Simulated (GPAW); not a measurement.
**KBr (honeycomb monolayer): G0W0 on several meshes in GPAW**

Aim: the GW shift of KBr (honeycomb monolayer) against the k mesh.

Program: GPAW 26.7.0. Level of theory: PBE and many-body steps on it, plane waves. Results are calculated unless marked as measured.

**1. The structure**

The cell holds 2 atoms: 1 K and 1 Br. Its edges and angles: a = 5.429 Å, b = 5.429 Å, c = 11.400 Å, α = 90.0°, β = 90.0°, γ = 120.0°. Vacuum lies along c.

As a file:

```cif
data_structure
_symmetry_space_group_name_H-M 'P 1'
_symmetry_Int_Tables_number 1
_cell_length_a 5.4286
_cell_length_b 5.4286
_cell_length_c 11.4000
_cell_angle_alpha 90.000
_cell_angle_beta 90.000
_cell_angle_gamma 120.000
_cell_volume 290.94
loop_
_atom_site_label
_atom_site_type_symbol
_atom_site_fract_x
_atom_site_fract_y
_atom_site_fract_z
_atom_site_occupancy
K1 K 0.33333 0.66667 0.49997 1
Br2 Br 0.66667 0.33333 0.49997 1
```

The structure was relaxed with PBE. The runs that relaxed it are not among those shown.

**2. Empty states on the mesh, 6×6×1 mesh, 482 bands**

This step: GPAW 26.7.0; DFT, PBE, plane waves, PAW.

The sums over transitions need many empty states on a uniform mesh; this step solves for them.

Contents of run.py:

```python
import json
import numpy as np
from gpaw.mpi import world
from gpaw import GPAW

calc = GPAW('gs.gpw').fixed_density(kpts={'size': (6, 6, 1), 'gamma': True},
    parallel={'domain': 1, 'band': 1},
    txt='nscf.txt')
calc.diagonalize_full_hamiltonian(nbands=482)
calc.write('full.gpw', mode='all')
res = {}
kpts = calc.get_ibz_k_points()
res['kpts'] = kpts
res['eigenvalues'] = [calc.get_eigenvalues(kpt=k) for k in range(len(kpts))]
res['n_electrons'] = calc.get_number_of_electrons()

if world.rank == 0:
    with open('result.json', 'w') as f:
        json.dump(res, f, default=lambda x: x.tolist())
```

Command:

```console
$ mpirun -n 7 gpaw python run.py
```

Numbers of over 12 decimals in the logs are rounded to 6 here.

What it wrote:

```text
Diagonalizing LCAO Hamiltonian
Converting LCAO to pw mode
convergence criteria:
- Maximum integral of absolute [eigenst]ate change: 4e-08 eV^2 / valence electron
maximum number of iterations: 100

SCF iterations
|iter     |     time |      energy | eigst |  dens |
|iter:   1|  |             | +1.57 |       |
|iter:   2|  |             | +0.50 |       |
|iter:   3|  |             | -0.41 |       |
[...]
|iter:  21|  |             | -7.19 |       |
|iter:  22|  |             | -7.34 |       |
|iter:  23|  |             | -7.46c|       |
SCF steps: 23
  __  _  _
 | _ |_)|_||  |
 |__||  | ||/\| - 26.7.0

Input parameters:
  mode=PW(ecut=450.000000),
  convergence={'density': 1e-06, 'bands': -3},
  gpts=array([27, 27, 56]),
  kpts=MonkhorstPack(size=(6, 6, 1), gamma=True),
  maxiter=100,
  nbands=15,
  occupations=Occupations(name='fermi-dirac', width=0.001, fixmagmom=False),
  parallel={'domain': 1, 'band': 1},
  xc=XC(name='PBE')
Matrix size: 6363x6363
# Writing to full.gpw (mode='all')
  [... matrices ...]

timing:  # [seconds]
  Total: 359.269  # ━━━━━━━━━━━━━━━━━━━━━━━━━━━━━━━━━━━━━━━━━━━━━━━━━━━━━━━━━
```

Wall time 6.1 min (7 MPI ranks of Arm Neoverse N1, shared host); peak memory 18 GiB; 43 min of CPU time.

This step gave:

* gap: 4.336 eV
* k of the valence top: 0.3333, 0.3333, 0
* k of the conduction bottom: 0, 0, 0
* least direct gap: 4.365 eV
* k points computed: 7
* lowest point of the top converged band, above the valence top: 82.4551 eV

On this mesh the gap is 4.336 eV.

**3. 6×6×1**

G0W0 replaces the xc potential by the self-energy, built once from these orbitals. Only a window of levels is corrected, while the sums run over the empty bands that the input names.

This step: G0W0 on PBE, plane waves, PAW.

Contents of run.py:

```python
import json
import numpy as np
from gpaw.mpi import world
from gpaw.response.g0w0 import G0W0

gw = G0W0('full.gpw',
    filename='gw',
    kpts=[0, 4],
    bands=(6, 10),
    ecut=48,
    nbands=219,
    truncation='2D',
    integrate_gamma='sphere',
    q0_correction=True,
    frequencies={'type': 'nonlinear', 'domega0': 0.15, 'omega2': 15.0},
    eta=0.1,
    nblocksmax=True)
gw.calculate()
res = {mode: {k: v for k, v in r.items() if k != 'sigma_eskwn'}
       for mode, r in gw.all_results.items()}

if world.rank == 0:
    with open('result.json', 'w') as f:
        json.dump(res, f, default=lambda x: x.tolist())
```

Command:

```console
$ mpirun -n 8 gpaw python run.py
```

What it wrote:

```text
Using integrator: PointIntegrator
NonLinearFrequencyDescriptor(from 0.000 to 81.262 eV, 168 points)
Nonperiodic BCs:  [False False  True]
Using integrator: PointIntegrator
NonLinearFrequencyDescriptor(from 0.000 to 81.262 eV, 168 points)
Nonperiodic BCs:  [False False  True]
Applying analytical 2D correction to W:
    Evaluating Gamma point contribution to W on a 13x13x1 grid
  ___  _ _ _
 |   || | | |
 | | || | | |
 |__ ||_____|
 |___|

BZ k-points: Symmetries present (total): 6

  [... matrices ...]
36 k-points: 6 x 6 x 1 Monkhorst-Pack grid + [1/12,1/12,0.000000]
7 k-points in the irreducible part of the Brillouin zone
       k-points in crystal coordinates                weights
   0:     0.00000000    0.00000000    0.00000000          1/36
   1:     0.16666667    0.00000000    0.00000000          6/36
   2:     0.33333333   -0.16666667    0.00000000          6/36
   3:     0.33333333    0.00000000    0.00000000          6/36
   4:     0.33333333    0.33333333    0.00000000          2/36
   5:     0.50000000    0.33333333    0.00000000         12/36
   6:     0.50000000    0.50000000    0.00000000          3/36

Distributing spins, k-points and bands (1 x 2 x 4) over 1 process
Number of blocks: 8

Quasi particle states:
k-points (IBZ indices): [0, 4]
Band range: (6, 10)
  [... matrices ...]
Computational parameters:
Plane wave cut-off: 48 eV
Number of bands: 219
Coulomb cutoff: 2D
Broadening: 0.1 eV

fxc modes: GW
Kernel: RPA
Using full-frequency real axis integration
Summing all q:

Calculating screened Coulomb potential
2D Coulomb truncation
NonLinearFrequencyDescriptor(from 0.000 to 81.262 eV, 168 points)
Removing empty qpoint cache files...

Calculating chi0 body with:
    Ground state adapter containing:
    Number of spins: 1
    Number of kpoints: 36
    Number of irreducible kpoints: 7
    Number of completely occupied states: 8
    Number of partially occupied states: 8
    Occupied states memory: 4.9833984375 M / cpu

    Linear response parametrization:
    q_c: [1.3877787807814457e-17, 1.3877787807814457e-17, 0.0]
    Number of frequency points: 168
    Planewave cutoff: 48.0
    Number of bands: 219
    Number of planewaves: 199
    Broadening (eta): 0.1
    comm.size: 8
    kncomm.size: 1
    blockcomm.size: 8

    Memory estimate of potentially large arrays:
        chi0_wGG: 12.689529 M / cpu
Integrating chi0 body.

Symmetries of q_c:
    Direct symmetries (Uq -> q): 6
    Indirect symmetries (TUq -> q): 6
In total 12 allowed symmetries.

  [... matrices ...]
7 groups of equivalent kpoints. 80.555556% reduction.

Integral kind: spectral function
Integrating chi0 head and wings.

Symmetries of q_c:
    Direct symmetries (Uq -> q): 6
    Indirect symmetries (TUq -> q): 6
In total 12 allowed symmetries.

  [... matrices ...]
7 groups of equivalent kpoints. 80.555556% reduction.

Integral kind: spectral function wings

Calculating chi0 body with:
    Ground state adapter containing:
    Number of spins: 1
    Number of kpoints: 36
    Number of irreducible kpoints: 7
    Number of completely occupied states: 8
    Number of partially occupied states: 8
[... the further q-points ...]

Results:
f:      Occupation numbers
eps:     KS-eigenvalues [eV]
vxc:     KS vxc [eV]
exx:     Exact exchange [eV]
sigma:   Self-energies [eV]
dsigma:  Self-energy derivatives
Z:       Renormalization factors
qp:      QP-energies [eV]

k-point 0 (0): (0.000, 0.000, 0.000)                GW
band       f     eps     vxc     exx   sigma  dsigma       Z      qp
                                                                   GW
   6   1.000  -4.701 -14.786 -18.769   1.195  -0.202   0.832  -7.021
   7   1.000  -4.519 -14.136 -18.201   1.165  -0.198   0.835  -6.939
   8   0.000  -0.154  -4.119  -1.675  -1.224  -0.080   0.926   0.976
   9   0.000   1.423  -3.209  -1.385  -0.804  -0.072   0.933   2.375

k-point 1 (4): (0.333, 0.333, 0.000)                GW
band       f     eps     vxc     exx   sigma  dsigma       Z      qp
                                                                   GW
   6   1.000  -4.706 -14.654 -18.680   1.189  -0.202   0.832  -7.066
   7   1.000  -4.490 -14.312 -18.369   1.176  -0.191   0.840  -6.908
   8   0.000   1.836  -5.742  -2.617  -1.428  -0.106   0.904   3.371
   9   0.000   2.031  -4.762  -1.931  -1.249  -0.095   0.913   3.475
```

Elapsed: 2.1 min, on 8 MPI ranks; peak memory 3.4 GiB.

This step gave:

* G0W0 gap on the points computed: 7.883 eV
* least direct G0W0 gap on the computed points: 7.915 eV
* Z at the valence top: 0.8396
* Z at the conduction bottom: 0.9259
* starting gap on the mesh: 4.336 eV
* k of the valence top: 0.3333, 0.3333, 0
* k of the conduction bottom: 0, 0, 0

The gap on the mesh goes from 4.34 eV to 7.88 eV, a correction of +3.55 eV.

**4. Empty states on the mesh, 3×3×1 mesh, 229 bands**

This step: DFT, PBE, plane waves, PAW.

Contents of run.py:

```python
import json
import numpy as np
from gpaw.mpi import world
from gpaw import GPAW

calc = GPAW('gs.gpw').fixed_density(kpts={'size': (3, 3, 1), 'gamma': True},
    nbands=267,
    convergence={'bands': 229},
    txt='nscf.txt')
calc.write('full.gpw', mode='all')
res = {}
kpts = calc.get_ibz_k_points()
res['kpts'] = kpts
res['eigenvalues'] = [calc.get_eigenvalues(kpt=k) for k in range(len(kpts))]
res['n_electrons'] = calc.get_number_of_electrons()

if world.rank == 0:
    with open('result.json', 'w') as f:
        json.dump(res, f, default=lambda x: x.tolist())
```

Command:

```console
$ mpirun -n 8 gpaw python run.py
```

What it wrote:

```text
Diagonalizing LCAO Hamiltonian
Converting LCAO to pw mode
convergence criteria:
- Maximum integral of absolute [eigenst]ate change: 4e-08 eV^2 / valence electron
maximum number of iterations: 100

SCF iterations
|iter     |     time |      energy | eigst |  dens |
|iter:   1|  |             | +4.57 |       |
|iter:   2|  |             | +3.33 |       |
|iter:   3|  |             | +2.20 |       |
[...]
|iter:  16|  |             | -6.69 |       |
|iter:  17|  |             | -7.33 |       |
|iter:  18|  |             | -7.52c|       |
SCF steps: 18
  __  _  _
 | _ |_)|_||  |
 |__||  | ||/\| - 26.7.0

Input parameters:
  mode=PW(ecut=450.000000),
  convergence={'bands': 229},
  gpts=array([27, 27, 56]),
  kpts=MonkhorstPack(size=(3, 3, 1), gamma=True),
  maxiter=100,
  nbands=267,
  occupations=Occupations(name='fermi-dirac', width=0.001, fixmagmom=False),
  parallel={},
  xc=XC(name='PBE')
# Writing to full.gpw (mode='all')
  [... matrices ...]

timing:  # [seconds]
  Total: 0.142  # ━━━━━━━━━━━━━━━━━━━━━━━━━━━━━━━━━━━━━━━━━━━━━━━━━━━━━━━━━━━
```

Elapsed: 58 s, on 8 MPI ranks; peak memory 1.4 GiB; 7.7 min of CPU time.

Numbers from this step:

| Item | Value |
| --- | --- |
| gap | 4.336 eV |
| k of the valence top | 0.3333, 0.3333, 0 |
| k of the conduction bottom | 0, 0, 0 |
| least direct gap | 4.365 eV |
| k points computed | 3 |
| lowest point of the top converged band, above the valence top | 50.2811 eV |

On this mesh the gap is 4.336 eV.

**5. 3×3×1**

This step: G0W0 on PBE, plane waves, PAW.

Contents of run.py:

```python
import json
import numpy as np
from gpaw.mpi import world
from gpaw.response.g0w0 import G0W0

gw = G0W0('full.gpw',
    filename='gw',
    kpts=[0, 2],
    bands=(6, 10),
    ecut=48,
    nbands=219,
    truncation='2D',
    integrate_gamma='sphere',
    q0_correction=True,
    frequencies={'type': 'nonlinear', 'domega0': 0.15, 'omega2': 15.0},
    eta=0.1,
    nblocksmax=True)
gw.calculate()
res = {mode: {k: v for k, v in r.items() if k != 'sigma_eskwn'}
       for mode, r in gw.all_results.items()}

if world.rank == 0:
    with open('result.json', 'w') as f:
        json.dump(res, f, default=lambda x: x.tolist())
```

Command:

```console
$ mpirun -n 8 gpaw python run.py
```

What it wrote:

```text
Using integrator: PointIntegrator
NonLinearFrequencyDescriptor(from 0.000 to 81.262 eV, 168 points)
Nonperiodic BCs:  [False False  True]
Using integrator: PointIntegrator
NonLinearFrequencyDescriptor(from 0.000 to 81.262 eV, 168 points)
Nonperiodic BCs:  [False False  True]
Applying analytical 2D correction to W:
    Evaluating Gamma point contribution to W on a 27x27x1 grid
  ___  _ _ _
 |   || | | |
 | | || | | |
 |__ ||_____|
 |___|

BZ k-points: Symmetries present (total): 6

  [... matrices ...]
9 k-points: 3 x 3 x 1 Monkhorst-Pack grid
3 k-points in the irreducible part of the Brillouin zone
       k-points in crystal coordinates                weights
   0:     0.00000000    0.00000000    0.00000000          1/9
   1:     0.33333333    0.00000000    0.00000000          6/9
   2:     0.33333333    0.33333333    0.00000000          2/9

Distributing spins, k-points and bands (1 x 2 x 4) over 1 process
Number of blocks: 8

Quasi particle states:
k-points (IBZ indices): [0, 2]
Band range: (6, 10)
  [... matrices ...]
Computational parameters:
Plane wave cut-off: 48 eV
Number of bands: 219
Coulomb cutoff: 2D
Broadening: 0.1 eV

fxc modes: GW
Kernel: RPA
Using full-frequency real axis integration
Summing all q:

Calculating screened Coulomb potential
2D Coulomb truncation
NonLinearFrequencyDescriptor(from 0.000 to 81.262 eV, 168 points)
Removing empty qpoint cache files...

Calculating chi0 body with:
    Ground state adapter containing:
    Number of spins: 1
    Number of kpoints: 9
    Number of irreducible kpoints: 3
    Number of completely occupied states: 8
    Number of partially occupied states: 8
    Occupied states memory: 4.9833984375 M / cpu

    Linear response parametrization:
    q_c: [0.0, 0.0, 0.0]
    Number of frequency points: 168
    Planewave cutoff: 48.0
    Number of bands: 219
    Number of planewaves: 199
    Broadening (eta): 0.1
    comm.size: 8
    kncomm.size: 1
    blockcomm.size: 8

    Memory estimate of potentially large arrays:
        chi0_wGG: 12.689529 M / cpu
Integrating chi0 body.

Symmetries of q_c:
    Direct symmetries (Uq -> q): 6
    Indirect symmetries (TUq -> q): 6
In total 12 allowed symmetries.

  [... matrices ...]
3 groups of equivalent kpoints. 66.666667% reduction.

Integral kind: spectral function
Integrating chi0 head and wings.

Symmetries of q_c:
    Direct symmetries (Uq -> q): 6
    Indirect symmetries (TUq -> q): 6
In total 12 allowed symmetries.

  [... matrices ...]
3 groups of equivalent kpoints. 66.666667% reduction.

Integral kind: spectral function wings

Calculating chi0 body with:
    Ground state adapter containing:
    Number of spins: 1
    Number of kpoints: 9
    Number of irreducible kpoints: 3
    Number of completely occupied states: 8
    Number of partially occupied states: 8
    Occupied states memory: 4.9833984375 M / cpu

[... the further q-points ...]

Results:
f:      Occupation numbers
eps:     KS-eigenvalues [eV]
vxc:     KS vxc [eV]
exx:     Exact exchange [eV]
sigma:   Self-energies [eV]
dsigma:  Self-energy derivatives
Z:       Renormalization factors
qp:      QP-energies [eV]

k-point 0 (0): (0.000, 0.000, 0.000)                GW
band       f     eps     vxc     exx   sigma  dsigma       Z      qp
                                                                   GW
   6   1.000  -4.701 -14.786 -18.773   1.183  -0.188   0.842  -7.060
   7   1.000  -4.519 -14.136 -18.201   1.153  -0.210   0.827  -6.927
   8   0.000  -0.154  -4.119  -1.671  -1.266  -0.079   0.927   0.942
[...]
k-point 1 (2): (0.333, 0.333, 0.000)                GW
band       f     eps     vxc     exx   sigma  dsigma       Z      qp
                                                                   GW
[...]
8   0.000   1.836  -5.742  -2.617  -1.434  -0.091   0.917   3.386
   9   0.000   2.031  -4.762  -1.932  -1.298  -0.101   0.908   3.422
```

Wall time 32 s (8 MPI ranks); peak memory 3.1 GiB.

Numbers from this step:

```
G0W0 gap on the points computed              : 7.868 eV
least direct G0W0 gap on the computed points : 7.868 eV
Z at the valence top                         : 0.8267
Z at the conduction bottom                   : 0.9269
starting gap on the mesh                     : 4.336 eV
k of the valence top                         : 0, 0, 0
k of the conduction bottom                   : 0, 0, 0
```

Against G0W0 in GPAW (6×6×1 mesh, 219 bands, screening to 48 eV, full frequency, Hilbert transform), the gap moves by −0.015 eV.

**6. The runs together**

Times are wall times on 8 MPI ranks of Arm Neoverse N1, shared host, good to a factor of about two.

| run | mesh | bands | screening cutoff (eV) | DFT gap (eV) | gap on the mesh (eV) | direct (eV) | time |
| --- | --- | --- | --- | --- | --- | --- | --- |
| 6×6×1 | 6×6×1 | 219 | 48 | 4.336 | 7.883 | 7.915 | 2.1 min |
| 3×3×1 | 3×3×1 | 219 | 48 | 4.336 | 7.868 | 7.868 | 32 s |

**7. Outcome**

```json
{
  "6×6×1": "7.883 eV",
  "3×3×1": "7.868 eV",
  "known limits": "not at the basis limit; no spin-orbit coupling"
}
```

What this shows: 3×3×1: −0.015 eV against 6×6×1. Bands and cutoff are finite, so the gap is not at the basis limit. The miss can reach some tenths of an eV and take either sign; the mesh is an error of its own. These stock PAW sets were not made for GW; the filled d or f shell of Br lies in the frozen core, which bears on start and correction. In the G0W0 runs levels were corrected at 2 k points alone, so a gap called «on the mesh» is the least over those, and an edge elsewhere would be missed. The many-body steps are scalar-relativistic: spin-orbit coupling is not in them.

[Paths, hosts, dates, memory and timing lines, banners, echoed tables and standing remarks are left out of the program output.]

[Logs are printed without paths, hosts, clocks, repeated set-up lines and the standing remarks that a program may print on its own settings, such as how far it seeks lower states.]

[Runs of the session that timed out or met a known fault of the program may be left out.]

[Hosts, paths, dates, database ids (printed as entryN), source tags and the programs' standing remarks are cut or masked in the printed files.]
